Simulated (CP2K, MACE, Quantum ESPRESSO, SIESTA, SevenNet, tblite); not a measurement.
# Counterpoise by hand: twisted graphene bilayer, 46.83° (76 atoms), CP2K double zeta, PBE+D3(BJ)

The cell holds 76 atoms (76 C). Recipe: graphene (a = 2.46 Å) under graphene (a = 2.46 Å), bilayer, commensurate cell of 19 unit cells a layer, twist 46.83 deg; facing planes 3.53 Å apart as built; 12 Å of vacuum; minimised with a classical potential.

Calculated with CP2K 2026.2: PBE+D3(BJ); DZVP-UZH, GTH-PBE potentials, 450 Ry; k-points Γ. All runs use one cell and frozen positions; the face is 99.58 Å².

```
                                              run  free energy (eV)
                                       whole cell        -11788.198
                                 lower part alone         -5893.252
                                 upper part alone         -5893.252
lower part, with the upper part's basis functions         -5893.300
upper part, with the lower part's basis functions         -5893.300
```

**Question.** Find the interaction energy per area with and without counterpoise, and the basis set superposition error of each part.

**Working.**

Uncorrected: -11788.198 − (-5893.252) − (-5893.252) = -1.694 eV, or -17.0 meV/Å².

The added functions change the lower part by -5893.300 − (-5893.252) = -0.048 eV and the upper part by -5893.300 − (-5893.252) = -0.048 eV, both downwards, as a larger basis should.

Counterpoise: -11788.198 − (-5893.300) − (-5893.300) = -1.598 eV, or -16.0 meV/Å².

A plane-wave run of the same three cells (Quantum ESPRESSO, PBE+D3(BJ); plane waves, SSSP efficiency, 45/360 Ry; k-points Γ), whose basis doesn't follow the atoms, gives -1.581 eV, or -15.9 meV/Å². The uncorrected value lies 1.1 meV/Å² from it and the corrected one 0.2, on the same side.

Limits: the two programs also differ in potentials, and the geometry isn't a DFT minimum.

Wall times in the study that this comes from, which may hold more runs than are used here (PBE+D3(BJ), C, k-mesh 1×1×1), on shared hosts:

| program | run | atoms | basis | hardware | runs | wall time |
| --- | --- | --- | --- | --- | --- | --- |
| Quantum ESPRESSO's pw.x | SCF | 76 | – | 2 MPI ranks of Arm Neoverse V2 | 1 | 2.6 min |
| Quantum ESPRESSO's pw.x | SCF | 38 | – | 2 MPI ranks of Arm Neoverse V2 | 2 | 80 to 81 s each |

[Logs are printed without paths, hosts, clocks, repeated set-up lines and the standing remarks that a program may print on its own settings, such as how far it seeks lower states.]

[Hosts, paths, dates, database ids (printed as entryN), source tags and the programs' standing remarks are cut or masked in the printed files.]

[This study's Quantum ESPRESSO runs used version 7.5.]
